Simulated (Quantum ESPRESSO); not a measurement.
# 1T-ZrSSe, 2 layers, AA stacking: a series in the field along the normal, part 2 of 4

Wanted: a table for 1T-ZrSSe, 2 layers, AA stacking against the field along the normal, and what can be fitted to it.

Quantum ESPRESSO 7.5; plane-wave DFT, PBE, GBRV ultrasoft pseudopotentials.

So far. Step 2 (Relaxing cell and ions of the reference):  The last row is no step: it is a fresh SCF in the final cell with a new plane-wave basis, +0 meV from the row before.

## 3. Ground state, 0 V/Å

The self-consistent run of this member.

Level of this step: plane-wave DFT, PBE, GBRV ultrasoft pseudopotentials (Quantum ESPRESSO 7.5).

File m0.scf.in:

```
&control
  prefix = 'm0.scf'
  outdir = './out'
  pseudo_dir = './pseudo'
  calculation = 'scf'
  tprnfor = .true.
  tefield = .true.
  dipfield = .true.
/
&system
  ibrav = 0
  nat = 6
  ntyp = 3
  ecutwfc = 40
  ecutrho = 200
  occupations = 'smearing'
  smearing = 'fd'
  degauss = 0.002
  edir = 3
  emaxpos = 0.97
  eopreg = 0.04
  eamp = 0.0
  nbnd = 30
/
&electrons
  conv_thr = 1e-09
  mixing_beta = 0.4
  electron_maxstep = 120
  mixing_mode = 'plain'
/
ATOMIC_SPECIES
  Se  78.9710  se_pbe_v1.uspp.F.UPF
  Zr  91.2240  zr_pbe_v1.uspp.F.UPF
  S   32.0600  s_pbe_v1.4.uspp.F.UPF
CELL_PARAMETERS angstrom
  3.69536516100000 0.00000000000000 0.00000000000000
  -1.84768258000000 3.20028010600000 0.00000000000000
  0.00000000000000 0.00000000000000 26.80451556000000
ATOMIC_POSITIONS crystal
  Se  0.666666666700 0.333333333300 0.332384497300
  Zr  0.000000000000 0.000000000000 0.393953683500
  S   0.333333333300 0.666666666700 0.446244078400
  Se  0.666666666700 0.333333333300 0.553825962100
  Zr  0.000000000000 0.000000000000 0.615228410100
  S   0.333333333300 0.666666666700 0.667582101300
K_POINTS automatic
  12 12 1 0 0 0
```

The run is started by

```bash
$ OMP_NUM_THREADS=1 mpirun -n 4 pw.x -nk 4 -in m0.scf.in > m0.scf.out
```

What it wrote:

```text
[banner, memory and clock lines left out]
Program PWSCF v.7.5 starts
[citation notice left out]

[...]
bravais-lattice index     =            0
     lattice parameter (alat)  =       6.9832  a.u.
     unit-cell volume          =    2139.1927 (a.u.)^3
     number of atoms/cell      =            6
     number of atomic types    =            3
     number of electrons       =        48.00
     number of Kohn-Sham states=           30
     kinetic-energy cutoff     =      40.0000  Ry
     charge density cutoff     =     200.0000  Ry
     scf convergence threshold =      1.0E-09
     mixing beta               =       0.4000
     number of iterations used =            8  plain     mixing
     Exchange-correlation=  SLA  PW   PBX  PBC
                           (   1   4   3   4   0   0   0)

[...]
PseudoPot. # 1 for Se read from file:
     ./pseudo/se_pbe_v1.uspp.F.UPF
     Pseudo is Ultrasoft + core correction, Zval =  6.0
     Generated by new atomic code, or converted to UPF format
     Using radial grid of  877 points,  6 beta functions with:
                l(1) =   0
                l(2) =   0
                l(3) =   1
                l(4) =   1
                l(5) =   2
                l(6) =   2
     Q(r) pseudized with  8 coefficients,  rinner =    1.300   1.300   1.300
                                                       1.300   1.300

     PseudoPot. # 2 for Zr read from file:
     ./pseudo/zr_pbe_v1.uspp.F.UPF
     Pseudo is Ultrasoft + core correction, Zval = 12.0
     Generated by new atomic code, or converted to UPF format
     Using radial grid of  887 points,  6 beta functions with:
                l(1) =   0
                l(2) =   0
                l(3) =   1
                l(4) =   1
                l(5) =   2
                l(6) =   2
     Q(r) pseudized with  6 coefficients,  rinner =    1.200   1.200   1.200
                                                       1.200   1.200

     PseudoPot. # 3 for S  read from file:
     ./pseudo/s_pbe_v1.4.uspp.F.UPF
     Pseudo is Ultrasoft + core correction, Zval =  6.0
     Generated by new atomic code, or converted to UPF format
     Using radial grid of  907 points,  6 beta functions with:
                l(1) =   0
                l(2) =   0
                l(3) =   1
                l(4) =   1
                l(5) =   2
                l(6) =   2
     Q(r) pseudized with  8 coefficients,  rinner =    1.300   1.300   1.300
                                                       1.300   1.300

     atomic species   valence    mass     pseudopotential
     Se                6.00    78.97100     Se( 1.00)
     Zr               12.00    91.22400     Zr( 1.00)
     S                 6.00    32.06000     S ( 1.00)

     No symmetry found

[...]
number of k points=    74  Fermi-Dirac smearing, width (Ry)=  0.0020
[...]
Dense  grid:   102265 G-vectors     FFT dimensions: (  32,  32, 240)

     Smooth grid:    73001 G-vectors     FFT dimensions: (  30,  30, 216)

     Initial potential from superposition of free atoms

     starting charge      47.9955, renormalised to      48.0000

     negative rho (up, down):  1.178E-01 0.000E+00

     Adding external electric field

     Computed dipole along edir(3) :
        Dipole                0.0003 Ry au,          0.0007 Debye
        Dipole field          0.0000 Ry au,

        Potential amp.       -0.0002 Ry
        Total length         48.6271 bohr

     Starting wfcs are   42 randomized atomic wfcs

     per-process dynamical memory:   151.4 Mb

     Self-consistent Calculation

     iteration #  1     ecut=    40.00 Ry     beta= 0.40
     Davidson diagonalization with overlap
     ethr =  1.00E-02,  avg # of iterations =  2.0

     Threshold (ethr) on eigenvalues was too large:
     Diagonalizing with lowered threshold

     Davidson diagonalization with overlap
     ethr =  6.37E-04,  avg # of iterations =  1.8

     negative rho (up, down):  1.200E-01 0.000E+00

     Adding external electric field

     Computed dipole along edir(3) :
        Dipole               -0.0450 Ry au,         -0.1144 Debye
        Dipole field         -0.0003 Ry au,

        Potential amp.        0.0257 Ry
        Total length         48.6271 bohr

     total energy              =    -334.29270847 Ry
     estimated scf accuracy    <       0.31255077 Ry

     iteration #  2     ecut=    40.00 Ry     beta= 0.40
[...]
negative rho (up, down):  1.213E-01 0.000E+00

[...]
Dipole                0.0909 Ry au,          0.2310 Debye
[...]
total energy              =    -334.33223815 Ry
     estimated scf accuracy    <       0.05985277 Ry

     iteration #  3     ecut=    40.00 Ry     beta= 0.40
[...]
negative rho (up, down):  1.222E-01 0.000E+00

[...]
Dipole               -0.1142 Ry au,         -0.2903 Debye
[...]
total energy              =    -334.34322806 Ry
     estimated scf accuracy    <       0.01931511 Ry

     iteration #  4     ecut=    40.00 Ry     beta= 0.40
[...]
negative rho (up, down):  1.225E-01 0.000E+00

[...]
Dipole                0.0302 Ry au,          0.0769 Debye
[...]
total energy              =    -334.34382675 Ry
     estimated scf accuracy    <       0.02450358 Ry

     iteration #  5     ecut=    40.00 Ry     beta= 0.40
[...]
negative rho (up, down):  1.235E-01 0.000E+00

[...]
Dipole                0.0117 Ry au,          0.0297 Debye
[...]
total energy              =    -334.34674010 Ry
     estimated scf accuracy    <       0.00210920 Ry

     iteration #  6     ecut=    40.00 Ry     beta= 0.40
[...]
negative rho (up, down):  1.235E-01 0.000E+00

[...]
Dipole                0.0067 Ry au,          0.0169 Debye
[...]
total energy              =    -334.34684824 Ry
     estimated scf accuracy    <       0.00022311 Ry

[...]
iteration # 11     ecut=    40.00 Ry     beta= 0.40
[...]
negative rho (up, down):  1.234E-01 0.000E+00

[...]
Dipole                0.0043 Ry au,          0.0109 Debye
[...]
total energy              =    -334.34689621 Ry
     estimated scf accuracy    <       0.00000054 Ry

     iteration # 12     ecut=    40.00 Ry     beta= 0.40
[...]
negative rho (up, down):  1.234E-01 0.000E+00

[...]
Dipole                0.0043 Ry au,          0.0109 Debye
[...]
total energy              =    -334.34689627 Ry
     estimated scf accuracy    <       0.00000002 Ry

     iteration # 13     ecut=    40.00 Ry     beta= 0.40
[...]
negative rho (up, down):  1.234E-01 0.000E+00

[...]
Dipole                0.0043 Ry au,          0.0109 Debye
[...]
total energy              =    -334.34689629 Ry
     estimated scf accuracy    <          1.7E-09 Ry

     iteration # 14     ecut=    40.00 Ry     beta= 0.40
[...]
negative rho (up, down):  1.234E-01 0.000E+00

[...]
Dipole                0.0043 Ry au,          0.0109 Debye
[...]
End of self-consistent calculation

          k = 0.0000 0.0000 0.0000 (  9047 PWs)   bands (ev):

   -49.0860 -49.0629 -27.1469 -27.1234 -27.0126 -27.0126 -26.9906 -26.9906
   -12.8547 -12.6552 -11.8437 -11.6016  -4.3337  -3.6812  -2.6833  -2.6833
    -2.6556  -2.6556  -1.4698  -0.4266   0.1300   0.1300   0.2389   0.2389
     1.4375   1.4375   1.4642   1.4642   2.1191   2.3609

          k = 0.0000 0.0962 0.0000 (  9061 PWs)   bands (ev):

   -49.0848 -49.0617 -27.1433 -27.1198 -27.0291 -27.0161 -27.0071 -26.9941
   -12.7868 -12.5885 -11.8392 -11.6076  -4.2477  -3.6117  -2.8900  -2.7874
    -2.6516  -2.6184  -1.2331  -0.4907  -0.3622  -0.2152  -0.1136   0.0058
     1.5082   1.5392   1.7115   1.7411   2.2427   2.5361

[...]
the Fermi energy is     0.4958 ev

!    total energy              =    -334.34689629 Ry
     estimated scf accuracy    <          7.2E-11 Ry
     smearing contrib. (-TS)   =      -0.00000010 Ry
     internal energy E=F+TS    =    -334.34689619 Ry

     The total energy is F=E-TS. E is the sum of the following terms:
     one-electron contribution =   -2075.30127598 Ry
     hartree contribution      =    1041.69845316 Ry
     xc contribution           =    -111.92881139 Ry
     ewald contribution        =     811.18473790 Ry
     electric field correction =       0.00000011 Ry

     convergence has been achieved in  14 iterations

     negative rho (up, down):  1.234E-01 0.000E+00

     Forces acting on atoms (cartesian axes, Ry/au):

     atom    1 type  1   force =    -0.00000002   -0.00000001   -0.00355656
     atom    2 type  2   force =     0.00000009   -0.00000004   -0.00305144
     atom    3 type  3   force =    -0.00000001   -0.00000000   -0.00062979
     atom    4 type  1   force =    -0.00000000   -0.00000005    0.00092052
     atom    5 type  2   force =    -0.00000007    0.00000009    0.00275030
     atom    6 type  3   force =     0.00000001    0.00000001    0.00356697

     Total force =     0.006595     Total SCF correction =     0.000026

[...]
```

Wall time 2.5 min (4 MPI ranks of Arm Neoverse V2, shared host); peak memory 1 GiB.

Read from the output:

```
free energy                          : -4549.0213 eV
Fermi energy                         : 0.4958 eV
dipole along the normal              : 0.002269 e·Å
valence top, on the run's zero       : 0.2389 eV
conduction bottom, on the run's zero : 0.7715 eV
gap by band count                    : 0.5327 eV
```

## 4. Electrostatic potential, 0 V/Å

plot_num = 11 writes the bare and Hartree potential, from which vacuum levels or, in a crystal, the mean potential are read.

File m0.pot.in:

```
&inputpp
  prefix = 'm0.scf'
  outdir = './out'
  filplot = 'm0.pot.dat'
  plot_num = 11
/
```

The run is started by

```bash
$ OMP_NUM_THREADS=1 mpirun -n 4 pp.x -in m0.pot.in > m0.pot.out
```

What it wrote:

```text
[banner, memory and clock lines left out]
Program POST-PROC v.7.5 starts

          URL

     ./out/m0.scf.save/

     IMPORTANT: XC functional enforced from input :
     Exchange-correlation= PBE
                           (   1   4   3   4   0   0   0)
     Any further DFT definition will be discarded
     Please, verify this is what you really want

     negative rho (up, down):  1.234E-01 0.000E+00

     Adding external electric field

     Computed dipole along edir(3) :
        Dipole                0.0043 Ry au,          0.0109 Debye
        Dipole field          0.0000 Ry au,

        Potential amp.       -0.0025 Ry
        Total length         48.6271 bohr

     Calling punch_plot, plot_num =  11

     Adding external electric field

     Computed dipole along edir(3) :
        Dipole                0.0043 Ry au,          0.0109 Debye
        Dipole field          0.0000 Ry au,

        Potential amp.       -0.0025 Ry
        Total length         48.6271 bohr

     Writing data to file  m0.pot.dat
     Message from routine chdens:
     namelist plot not found or invalid, exiting
```

It took 1.1 s on 4 MPI ranks; peak memory 0.12 GiB.

Read from the output:

| Item | Value |
| --- | --- |
| slope of the potential above | 1.23e-5 eV/Å |
| upper vacuum line continued to the top atoms, over the valence top | 5.741 eV |
| slope of the potential below | -1.36e-5 eV/Å |
| lower vacuum line continued to the bottom atoms, over the valence top | 5.776 eV |
| vacuum level at the upper face over the valence top of the mesh | 5.742 eV |
| vacuum level at the lower face over the valence top of the mesh | 5.776 eV |

Electrostatic potential energy of an electron, with the sawtooth; zero at the highest filled level of the SCF mesh. The potential energy, planar mean by z:

| z (Å) | potential energy, planar mean (eV) |
| --- | --- |
| 0.0 | 5.77 |
| 0.5 | 5.78 |
| 1.0 | 5.78 |
| 1.5 | 5.78 |
| 2.0 | 5.78 |
| 2.5 | 5.78 |
| 3.0 | 5.78 |
| 3.5 | 5.78 |
| 4.0 | 5.78 |
| 4.5 | 5.78 |
| 5.0 | 5.78 |
| 5.5 | 5.77 |
| 6.0 | 5.77 |
| 6.5 | 5.75 |
| 7.0 | 5.64 |
| 7.5 | 5.16 |
| 8.0 | 2.94 |
| 8.5 | -5.62 |
| 9.0 | -11.5 |
| 9.5 | -5.29 |
| 10.0 | -8.83 |
| 10.5 | -19.9 |
| 11.0 | -12.5 |
| 11.5 | -7.30 |
| 12.0 | -9.20 |
| 12.5 | -1.24 |
| 13.0 | 4.06 |
| 13.5 | 4.67 |
| 14.0 | 2.21 |
| 14.5 | -7.13 |
| 15.0 | -11.2 |
| 15.5 | -4.83 |
| 16.0 | -10.6 |
| 16.5 | -20.0 |
| 17.0 | -10.8 |
| 17.5 | -7.80 |
| 18.0 | -8.65 |
| 18.5 | 0.0256 |
| 19.0 | 4.55 |
| 19.5 | 5.50 |
| 20.0 | 5.69 |
| 20.5 | 5.73 |
| 21.0 | 5.74 |
| 21.5 | 5.74 |
| 22.0 | 5.74 |
| 22.5 | 5.74 |
| 23.0 | 5.74 |
| 23.5 | 5.74 |
| 24.0 | 5.74 |
| 24.5 | 5.74 |
| 25.0 | 5.74 |
| 25.5 | 5.74 |
| 26.0 | 5.74 |
| 26.5 | 5.76 |

[end of part 2 of 4]

[Logs are printed without paths, hosts, clocks, repeated set-up lines and the standing remarks that a program may print on its own settings, such as how far it seeks lower states.]

[Hosts, paths, dates, database ids (printed as entryN), source tags and the programs' standing remarks are cut or masked in the printed files.]

[Maps of the electrostatic potential energy from the unnamed code leave out the sawtooth potential of an applied field or a dipole correction, so their vacuum need not be flat; planar profiles and work functions include it.]
